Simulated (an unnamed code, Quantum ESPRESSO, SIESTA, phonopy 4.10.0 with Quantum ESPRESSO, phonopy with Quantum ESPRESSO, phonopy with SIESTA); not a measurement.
**RbH3Pb (Pm-3m): what a setting does to phonons from forces**

Which setting is enough for the force constants of RbH3Pb (Pm-3m)?

Program: Quantum ESPRESSO 7.5. Level of theory: DFT PBEsol, plane waves, GBRV ultrasoft pseudopotentials (first level). Results are calculated unless marked as measured.

The structure was built from a prototype and need not be the compound's stable phase.

## (1) The starting structure

It takes space group Pm-3m (No. 221, cubic). The conventional cell has a = 5.025 Å, b = 5.025 Å, c = 5.025 Å, α = 90.00°, β = 90.00°, γ = 90.00°. Nearest to Rb lie 12 H at 3.55 Å. Pb has 6 H at 2.51 Å nearest. Nearest to H lie 2 Pb at 2.51 Å. Farther neighbours are not listed.

## (2) A first look

A cheap run with smearing and empty bands tells whether the crystal has a gap, which sets the smearing width and the k meshes later on.

This step: DFT PBEsol, scalar-relativistic, plane waves, PAW; PAW set soft_1 (unnamed code).

input.yaml

```yaml
crystal:
  lattice:
    - [5.0246, 0.0, 0.0]
    - [0.0, 5.0246, 0.0]
    - [0.0, 0.0, 5.0246]
  atoms:
    - { symbol: Rb, position: [0.0, 0.0, 0.0] }
    - { symbol: Pb, position: [0.5, 0.5, 0.5] }
    - { symbol: H, position: [0.5, 0.5, 0.0] }
    - { symbol: H, position: [0.5, 0.0, 0.5] }
    - { symbol: H, position: [0.0, 0.5, 0.5] }
kpoints:
  mp_grid: { grid: [4, 4, 4] }
hamiltonian:
  xc: pbesol
  pseudopotentials: { kind: paw, paw: { folder: soft_1 }, xc_functional: pbe }
scf:
  occupations: { method: gaussian, width: 0.1 }
output:
  forces: true
  stress: true
  eigenvalues: true
```

The run is started by

```
> dft run input.yaml --threads 4 --pin off --max-ram 9216MiB --backend cpu --events-out ev --progress --plain --runs-dir out
```

Numbers of over 12 decimals in the logs are rounded to 6 here.

The log of the run:

```text
Engine: dft, x86_64-unknown-linux-gnu
Pseudopotentials: kind: paw
Pseudopotential: Rb, paw, valence charge 9, recommended cutoff 420 eV (normal), soft_1/Rb.paw
Pseudopotential: Pb, paw, valence charge 14, recommended cutoff 420 eV (normal), soft_1/Pb.paw
Pseudopotential: H, paw, valence charge 1, recommended cutoff 420 eV (normal), soft_1/H.paw
Functional definition: PBEsol
  exchange = pbesol_x
  correlation = pbesol_c
Crystal: 5 atoms, lattice volume = 126.854 Å³
Basis set: ecut = 420 eV, 2517 PW (Γ), exchange–correlation on 72×72×72 points (8 copies of the dense FFT grid, shifted against one another)
Bands: 18, of which v1, the nominal top of the filled ones, is band 13 counted from 1 (12 counted from 0)
Symmetry: 48 space group operations
Space group: Pm-3m (ITA 221), of the structure as read, at distance tolerance 5.0e-5 Å
k-points: 10 of 64
Non-local potential: Rb, projectors of the file, l = 0: 3, l = 1: 2, l = 2: 2
[...]
--- Forces (eV/Å), atoms counted from 1 ---
  atom   1  Rb    -0.00000000     0.00000000    -0.00000000
  atom   2  Pb     0.00000000    -0.00000000    -0.00000000
  atom   3  H      0.00000000    -0.00000000    -0.00000000
  atom   4  H      0.00000000    -0.00000000     0.00000000
  atom   5  H      0.00000000    -0.00000000     0.00000000
  max |Σ_I F_I| component: 2.72e-29 eV/Å
--- Stress (GPa, compression-positive) ---
       -4.122904       0.000000       0.000000
        0.000000      -4.122904       0.000000
        0.000000       0.000000      -4.122904
  P = ⅓ Tr σ = -4.1229 GPa (-41.229 kbar)
--- Band table (eV; the first three rows and the last of 10) ---
  k-point 0: bands = [... 9 lower, -5.6937, 1.7413, 1.7413, 2.7141, 3.8168, 3.8168, 3.8168, 8.2892, ... 1 higher]
  k-point 1: bands = [... 9 lower, -5.5244, 0.3689, 1.8231, 2.5848, 3.8629, 3.8629, 6.1542, 7.5013, ... 1 higher]
  k-point 2: bands = [... 9 lower, -5.3301, -0.5292, 1.9121, 2.8186, 3.9082, 3.9082, 6.4998, 6.9432, ... 1 higher]
  k-point 9: bands = [... 9 lower, -4.7467, -0.2127, -0.2127, -0.2127, 6.5727, 6.5727, 6.5727, 8.5709, ... 1 higher]
[key lines of the parts left out:]
SCF converged after 8 iterations
Free energy (F): -15019.885539 eV
Fermi energy:    3.317548 eV
```

Run time: 2 s. Hardware: 4 threads of AMD EPYC (Zen 3), shared host; peak memory 0.39 GiB.

Numbers from this step:

```yaml
pressure: -4.123 GPa
gap_on_the_k_mesh: 0.9982 eV
volume_per_atom: 25.37 Å³
```

A gap of 1.00 eV opens on this mesh, so the crystal is taken as an insulator; the start stands at -4.1 GPa.

## (3) The level's own cell, Quantum ESPRESSO PBEsol

A level has its own equilibrium cell, which is sought here; levels that aren't relaxed below take the first one's cell. Plane waves with GBRV ultrasoft potentials: the basis doesn't move with the atoms and converges with the cutoff.

This step: DFT PBEsol, plane waves, GBRV ultrasoft pseudopotentials (Quantum ESPRESSO 7.5).

relax.py

```python
import os
import numpy as np
from ase.io import read, write
from ase.calculators.espresso import Espresso, EspressoProfile
from ase.constraints import FixSymmetry
from ase.optimize import BFGS
from ase.filters import FrechetCellFilter

def calculator(label):
    return Espresso(profile=EspressoProfile(command='mpirun -n 4 pw.x -nk 4', pseudo_dir=os.path.abspath('pseudo')), directory=label,
                    pseudopotentials={'Rb': 'Rb.upf', 'Pb': 'Pb.upf', 'H': 'H.upf'}, kpts=(6, 6, 6),
                    input_data=dict(ecutwfc=54.0, ecutrho=324.0, occupations='smearing', smearing='gaussian', degauss=0.002, conv_thr=1e-10,
                                    mixing_beta=0.7, electron_maxstep=200, tprnfor=True, tstress=True, disk_io='none'))

atoms = read('POSCAR')
atoms.set_constraint(FixSymmetry(atoms, symprec=1e-3))
atoms.calc = calculator('relax')
opt = BFGS(FrechetCellFilter(atoms), trajectory='relax.traj')
if not opt.run(fmax=0.002, steps=80):
    raise RuntimeError('relaxation not converged')
print('cell', atoms.cell.cellpar().round(4), 'volume per atom', round(atoms.get_volume() / len(atoms), 4))
```

POSCAR

```
Rb Pb H 
 1.0000000000000000
     5.0246000000000004    0.0000000000000000    0.0000000000000000
     0.0000000000000000    5.0246000000000004    0.0000000000000000
     0.0000000000000000    0.0000000000000000    5.0246000000000004
 Rb  Pb  H  
   1   1   3
Direct
  0.0000000000000000  0.0000000000000000  0.0000000000000000
  0.5000000000000000  0.5000000000000000  0.5000000000000000
  0.5000000000000000  0.5000000000000000  0.0000000000000000
  0.5000000000000000  0.0000000000000000  0.5000000000000000
  0.0000000000000000  0.5000000000000000  0.5000000000000000
```

The run is started by

```
> python relax.py
```

The log of the run:

```text
[clock times left out]
Step          Energy          fmax
BFGS:    0    -2998.402855        0.714276
BFGS:    1    -2998.424548        0.704013
BFGS:    2    -2998.780591        0.473888
BFGS:    3    -2998.979754        0.178971
BFGS:    4    -2999.007623        0.026941
BFGS:    5    -2999.008217        0.002872
BFGS:    6    -2999.008219        0.000017
cell [ 4.5308  4.5308  4.5308 90.     90.     90.    ] volume per atom 18.6019
```

Hardware: 4 MPI ranks.

Step by step:

| step | energy less that of the first step (eV) | volume (Å³) |
| --- | --- | --- |
| 1 | 0.0000 | 126.85 |
| 2 | -0.0217 | 126.08 |
| 3 | -0.3777 | 111.82 |
| 4 | -0.5769 | 99.18 |
| 5 | -0.6048 | 92.21 |
| 6 | -0.6054 | 93.09 |
| 7 | -0.6054 | 93.01 |

| conventional cell, symmetrised | before | after | change |
| --- | --- | --- | --- |
| a (Å) | 5.025 | 4.531 | -9.8 % |
| b (Å) | 5.025 | 4.531 | -9.8 % |
| c (Å) | 5.025 | 4.531 | -9.8 % |
| volume (Å³/atom) | 25.37 | 18.60 | -26.7 % |

Final coordinates:

```
Rb Pb H
1.0
     4.53081    0.00000    0.00000
     0.00000    4.53081    0.00000
     0.00000    0.00000    4.53081
Rb Pb H
1 1 3
Direct
  0.00000 0.00000 0.00000
  0.50000 0.50000 0.50000
  0.50000 0.50000 0.00000
  0.50000 0.00000 0.50000
  0.00000 0.50000 0.50000
```

Worked out from the results:

- volume per atom: 18.60 Å³

The cutoff is raised for this step, since the stress converges more slowly than the forces and a low one would shrink the cell.

## (4) Displaced cells, Quantum ESPRESSO PBEsol (own cell)

At the zone centre all cells move alike, so single atoms of the unit cell are moved, by 0.02 Å along the few directions that symmetry leaves unlike. A plane-wave run of another program serves as the yardstick of the series.

forces.py

```python
import os
import numpy as np
from ase.io import read, write
from ase.calculators.espresso import Espresso, EspressoProfile
from glob import glob

def calculator(label):
    return Espresso(profile=EspressoProfile(command='mpirun -n 4 pw.x -nk 4', pseudo_dir=os.path.abspath('pseudo')), directory=label,
                    pseudopotentials={'Rb': 'Rb.upf', 'Pb': 'Pb.upf', 'H': 'H.upf'}, kpts=(6, 6, 6),
                    input_data=dict(ecutwfc=40.0, ecutrho=240.0, occupations='smearing', smearing='gaussian', degauss=0.002, conv_thr=1e-10,
                                    mixing_beta=0.7, electron_maxstep=200, tprnfor=True, tstress=False, disk_io='none'))

forces = []
for name in sorted(glob('POSCAR-*')):
    atoms = read(name, format='vasp')
    atoms.calc = calculator(name.replace('POSCAR', 'disp'))
    forces.append(atoms.get_forces())
    print(name, 'energy', round(atoms.get_potential_energy(), 6), 'eV  largest force', round(float(abs(forces[-1]).max()), 5), 'eV/A', flush=True)
np.save('forces.npy', np.array(forces))
```

POSCAR

```
Rb Pb H 
 1.0000000000000000
     4.5308107000000017    0.0000000000000000    0.0000000000000000
     0.0000000000000000    4.5308107000000017    0.0000000000000000
     0.0000000000000000    0.0000000000000000    4.5308107000000017
 Rb  Pb  H  
   1   1   3
Direct
  0.0000000000000000  0.0000000000000000  0.0000000000000000
  0.5000000000000000  0.5000000000000000  0.5000000000000000
  0.5000000000000000  0.5000000000000000  0.0000000000000000
  0.5000000000000000  0.0000000000000000  0.5000000000000000
  0.0000000000000000  0.5000000000000000  0.5000000000000000
```

displace.py

```python
import phonopy
from phonopy.interface.calculator import read_crystal_structure, write_supercells_with_displacements

cell, info = read_crystal_structure('POSCAR', interface_mode='vasp')
ph = phonopy.Phonopy(cell, supercell_matrix=[1, 1, 1], primitive_matrix='P')
ph.generate_displacements(distance=0.02)
write_supercells_with_displacements('vasp', ph.supercell, ph.supercells_with_displacements)
ph.save('phonopy_disp.yaml')
print(len(ph.supercells_with_displacements), 'displaced supercells of', len(ph.supercell), 'atoms')
```

The run is started by

```
> python displace.py
> python forces.py
```

The log of the run:

```text
POSCAR-001 energy -2999.002517 eV  largest force 0.02074 eV/A
POSCAR-002 energy -2999.002517 eV  largest force 0.04814 eV/A
POSCAR-003 energy -2999.003121 eV  largest force 0.06644 eV/A
```

The largest force components lie between 0.021 and 0.066 eV/Å. The forces are taken at 40 Ry, well under the cutoff of the relaxation, so they carry a larger basis error.

## (5) Force constants by phonopy, Quantum ESPRESSO PBEsol (own cell)

Forces over shifts give the constants, symmetry fills in the rest, and the drift of the forces is removed so that the acoustic modes vanish at Γ.

phonons.py

```python
import numpy as np
import phonopy

ph = phonopy.load('phonopy_disp.yaml', produce_fc=False, is_nac=False)
f = np.load('forces.npy')
ph.forces = f - f.mean(axis=1, keepdims=True)
ph.produce_force_constants()
ph.symmetrize_force_constants()
ph.run_qpoints([[0, 0, 0]])
print('THz', np.round(ph.qpoints.frequencies[0], 3))
ph.set_irreps([0, 0, 0], degeneracy_tolerance=0.05)
ph.show_irreps()
```

The run is started by

```
> python phonons.py
```

The log of the run:

```text
THz [-34.833 -34.833 -34.833  -0.808  -0.808  -0.808  -0.      0.      0.
   1.72    1.72    1.72   11.371  11.371  11.371]

-------------------------------
  Irreducible representations
-------------------------------
q-point: [0. 0. 0.]
Point group: m-3m
Point group at q-point: m-3m

Original rotation matrices:

     1         2         3         4         5         6
 --------  --------  --------  --------  --------  --------
  1  0  0  -1  0  0   0 -1  0   0  1  0  -1  0  0   1  0  0
  0  1  0   0 -1  0   1  0  0  -1  0  0   0 -1  0   0  1  0
  0  0  1   0  0 -1   0  0  1   0  0 -1   0  0  1   0  0 -1

     7         8         9        10        11        12
 --------  --------  --------  --------  --------  --------
  0  1  0   0 -1  0   1  0  0  -1  0  0   0 -1  0   0  1  0
 -1  0  0   1  0  0   0 -1  0   0  1  0  -1  0  0   1  0  0
  0  0  1   0  0 -1   0  0 -1   0  0  1   0  0 -1   0  0  1

    13        14        15        16        17        18
 --------  --------  --------  --------  --------  --------
 -1  0  0   1  0  0   0  1  0   0 -1  0   0  0  1   0  0 -1
  0  1  0   0 -1  0   1  0  0  -1  0  0   1  0  0  -1  0  0
  0  0 -1   0  0  1   0  0 -1   0  0  1   0  1  0   0 -1  0

    19        20        21        22        23        24
 --------  --------  --------  --------  --------  --------
  0  0  1   0  0 -1   0  0  1   0  0 -1   0  0  1   0  0 -1
  0 -1  0   0  1  0  -1  0  0   1  0  0   0  1  0   0 -1  0
  1  0  0  -1  0  0   0 -1  0   0  1  0  -1  0  0   1  0  0

    25        26        27        28        29        30
 --------  --------  --------  --------  --------  --------
  0  0 -1   0  0  1   0  0 -1   0  0  1   0  0 -1   0  0  1
  1  0  0  -1  0  0   0 -1  0   0  1  0  -1  0  0   1  0  0
  0 -1  0   0  1  0  -1  0  0   1  0  0   0  1  0   0 -1  0

    31        32        33        34        35        36
 --------  --------  --------  --------  --------  --------
  0  0 -1   0  0  1   0  1  0   0 -1  0   1  0  0  -1  0  0
[...]
37        38        39        40        41        42
 --------  --------  --------  --------  --------  --------
[...]
43        44        45        46        47        48
 --------  --------  --------  --------  --------  --------
[...]
Transformation matrix:

 1.000  0.000  0.000
 0.000  1.000  0.000
 0.000  0.000  1.000

Rotation matrices after transformation matrix:

     E         i        C4        S4       C4^2       sgh
 --------  --------  --------  --------  --------  --------
[...]
C4        S4       C4^2       sgh       C2        sgd
 --------  --------  --------  --------  --------  --------
[...]
C4^2       sgh       C2        sgd       C3        S6
 --------  --------  --------  --------  --------  --------
[...]
C2        sgd       C3        S6        C4        S4
 --------  --------  --------  --------  --------  --------
[...]
C3        S6        C2        sgd       C3        S6
 --------  --------  --------  --------  --------  --------
[...]
C4        S4        C3        S6        C4        S4
 --------  --------  --------  --------  --------  --------
[...]
0  1  0   0 -1  0   0  0  1   0  0 -1   0  0  1   0  0 -1
  1  0  0  -1  0  0   1  0  0  -1  0  0   0 -1  0   0  1  0

    C3        S6        C2        sgd       C3        S6
 --------  --------  --------  --------  --------  --------
  0 -1  0   0  1  0  -1  0  0   1  0  0   0 -1  0   0  1  0
  0  0  1   0  0 -1   0  0  1   0  0 -1   0  0 -1   0  0  1
 -1  0  0   1  0  0   0  1  0   0 -1  0   1  0  0  -1  0  0

    C2        sgd       C3        S6        C4        S4
 --------  --------  --------  --------  --------  --------
 -1  0  0   1  0  0   0  1  0   0 -1  0   1  0  0  -1  0  0
  0  0 -1   0  0  1   0  0 -1   0  0  1   0  0 -1   0  0  1
  0 -1  0   0  1  0  -1  0  0   1  0  0   0  1  0   0 -1  0

Character table:

  1 ( -34.833): T1u
    ( 3,   0.0) ( 3, 180.0) ( 1,   0.0) ( 1, 180.0) ( 1, 180.0) ( 1,   0.0)
    ( 1,   0.0) ( 1, 180.0) ( 1, 180.0) ( 1,   0.0) ( 1, 180.0) ( 1,   0.0)
    ( 1, 180.0) ( 1,   0.0) ( 1, 180.0) ( 1,   0.0) ( 0,   0.0) ( 0,   0.0)
    ( 1, 180.0) ( 1,   0.0) ( 0,   0.0) ( 0,   0.0) ( 1,   0.0) ( 1, 180.0)
    ( 0,   0.0) ( 0,   0.0) ( 1, 180.0) ( 1,   0.0) ( 0,   0.0) ( 0,   0.0)
    ( 1,   0.0) ( 1, 180.0) ( 0,   0.0) ( 0,   0.0) ( 1,   0.0) ( 1, 180.0)
    ( 0,   0.0) ( 0,   0.0) ( 1, 180.0) ( 1,   0.0) ( 0,   0.0) ( 0,   0.0)
    ( 1, 180.0) ( 1,   0.0) ( 0,   0.0) ( 0,   0.0) ( 1,   0.0) ( 1, 180.0)

  4 (  -0.808): T2u
    ( 3,   0.0) ( 3, 180.0) ( 1, 180.0) ( 1,   0.0) ( 1, 180.0) ( 1,   0.0)
    ( 1, 180.0) ( 1,   0.0) ( 1, 180.0) ( 1,   0.0) ( 1,   0.0) ( 1, 180.0)
    ( 1, 180.0) ( 1,   0.0) ( 1,   0.0) ( 1, 180.0) ( 0,   0.0) ( 0,   0.0)
    ( 1,   0.0) ( 1, 180.0) ( 0,   0.0) ( 0,   0.0) ( 1, 180.0) ( 1,   0.0)
    ( 0,   0.0) ( 0,   0.0) ( 1,   0.0) ( 1, 180.0) ( 0,   0.0) ( 0,   0.0)
    ( 1, 180.0) ( 1,   0.0) ( 0,   0.0) ( 0,   0.0) ( 1, 180.0) ( 1,   0.0)
    ( 0,   0.0) ( 0,   0.0) ( 1,   0.0) ( 1, 180.0) ( 0,   0.0) ( 0,   0.0)
    ( 1,   0.0) ( 1, 180.0) ( 0,   0.0) ( 0,   0.0) ( 1, 180.0) ( 1,   0.0)

  7 (  -0.000): T1u
[...]
10 (   1.720): T1u
[...]
13 (  11.371): T1u
    ( 3,   0.0) ( 3, 180.0) ( 1,   0.0) ( 1, 180.0) ( 1, 180.0) ( 1,   0.0)
    ( 1,   0.0) ( 1, 180.0) ( 1, 180.0) ( 1,   0.0) ( 1, 180.0) ( 1,   0.0)
    ( 1, 180.0) ( 1,   0.0) ( 1, 180.0) ( 1,   0.0) ( 0,   0.0) ( 0,   0.0)
    ( 1, 180.0) ( 1,   0.0) ( 0,   0.0) ( 0,   0.0) ( 1,   0.0) ( 1, 180.0)
    ( 0,   0.0) ( 0,   0.0) ( 1, 180.0) ( 1,   0.0) ( 0,   0.0) ( 0,   0.0)
    ( 1,   0.0) ( 1, 180.0) ( 0,   0.0) ( 0,   0.0) ( 1,   0.0) ( 1, 180.0)
    ( 0,   0.0) ( 0,   0.0) ( 1, 180.0) ( 1,   0.0) ( 0,   0.0) ( 0,   0.0)
    ( 1, 180.0) ( 1,   0.0) ( 0,   0.0) ( 0,   0.0) ( 1,   0.0) ( 1, 180.0)
```

Numbers from this step:

| Property | Result |
| --- | --- |
| highest optical zone-centre mode (no LO-TO term) | 379.3 cm⁻¹ |
| lowest optical zone-centre mode | -1162 cm⁻¹ |

No LO-TO term; unit eigenvectors of the mass-weighted matrix. Modes at Γ, with each element's share of the kinetic energy (negative means imaginary):

| mode | frequency (cm⁻¹) | symmetry | Rb % | Pb % | H % |
| --- | --- | --- | --- | --- | --- |
| 1 | -1161.9 | T1u | 0 | 0 | 100 |
| 2 | -1161.9 | T1u | 0 | 0 | 100 |
| 3 | -1161.9 | T1u | 0 | 0 | 100 |
| 4 | -26.9 | T2u | 0 | 0 | 100 |
| 5 | -26.9 | T2u | 0 | 0 | 100 |
| 6 | -26.9 | T2u | 0 | 0 | 100 |
| 7 | 0.0 | T1u | 29 | 70 | 1 |
| 8 | 0.0 | T1u | 29 | 70 | 1 |
| 9 | 0.0 | T1u | 29 | 70 | 1 |
| 10 | 57.4 | T1u | 71 | 29 | 0 |
| 11 | 57.4 | T1u | 71 | 29 | 0 |
| 12 | 57.4 | T1u | 71 | 29 | 0 |
| 13 | 379.3 | T1u | 0 | 1 | 99 |
| 14 | 379.3 | T1u | 0 | 1 | 99 |
| 15 | 379.3 | T1u | 0 | 1 | 99 |

Displacements in mode 1 (-1161.9 cm⁻¹), the largest set to 1:
```
Rb1  0.00  0.00  0.00
Pb2  0.00  0.00  0.00
H3   0.00 -0.17  0.79
H4   0.00  1.00 -0.13
H5   0.00 -0.17 -0.13
```

Displacements in mode 13 (379.3 cm⁻¹), the largest set to 1:
```
Rb1  0.00  0.00  0.00
Pb2  0.00  0.00 -0.01
H3   0.00  0.02  0.33
H4   0.00  0.01  1.00
H5   0.00  0.02  1.00
```

The lowest optical mode at Γ is imaginary, 1162i cm⁻¹.

## (6) Forces on displaced atoms, k mesh 8×8×8

Forces are sums over the zone, so the k mesh is scanned at a fixed cell. Strictly confined atomic orbitals (SZP) keep the basis small; forces then carry an error of the basis and a ripple from the real-space grid.

This step: DFT PBEsol, numerical atomic orbitals (SZP), PseudoDojo norm-conserving pseudopotentials converted to PSML (SIESTA 5.4.2).

forces.py

```python
import os
import numpy as np
from ase.io import read, write
from ase.units import Rydberg
from ase.calculators.siesta import Siesta
from ase.calculators.siesta.parameters import Species
from glob import glob

def calculator(label):
    return Siesta(label='siesta', directory=label, command='mpirun -n 4 siesta < PREFIX.fdf > PREFIX.out', xc='PBEsol', basis_set='SZP',
                  energy_shift=0.002 * Rydberg, mesh_cutoff=800 * Rydberg, spin='non-polarized', pseudo_path=os.path.abspath('pseudo'), symlink_pseudos=True,
                  species=[Species(symbol=e, basis_set='SZP', pseudopotential=e + '.psml') for e in ['Rb', 'Pb', 'H']],
                  fdf_arguments={'kgrid.MonkhorstPack': ['8 0 0 0.0', '0 8 0 0.0', '0 0 8 0.0'], 'SCF.DM.Tolerance': 1e-6, 'MaxSCFIterations': 200, 'SCF.MustConverge': True,
                                 'ElectronicTemperature': '0.01 eV', 'SCF.Mixer.Weight': 0.2, 'SCF.Mixer.History': 8, 'Diag.ParallelOverK': True,
                                 'Grid.CellSampling': ['0.5 0.5 0.0', '0.5 0.0 0.5', '0.0 0.5 0.5']})

forces = []
for name in sorted(glob('POSCAR-*')):
    atoms = read(name, format='vasp')
    atoms.calc = calculator(name.replace('POSCAR', 'disp'))
    forces.append(atoms.get_forces())
    print(name, 'energy', round(atoms.get_potential_energy(), 6), 'eV  largest force', round(float(abs(forces[-1]).max()), 5), 'eV/A', flush=True)
np.save('forces.npy', np.array(forces))
```

POSCAR is that of step 4.

displace.py is that of step 4.

The run is started by

```
> python displace.py
> python forces.py
```

The log of the run:

```text
POSCAR-001 energy -2693.851211 eV  largest force 0.02451 eV/A
POSCAR-002 energy -2693.851154 eV  largest force 0.03047 eV/A
POSCAR-003 energy -2693.851633 eV  largest force 0.03616 eV/A
```

The largest force components lie between 0.025 and 0.036 eV/Å.

[end of part 1 of 3]

[Host names and launcher messages were left out of these logs when they were recorded.]

[Logs are printed without paths, hosts, clocks, repeated set-up lines and the standing remarks that a program may print on its own settings, such as how far it seeks lower states.]

[Hosts, paths, dates, database ids (printed as entryN), source tags and the programs' standing remarks are cut or masked in the printed files.]
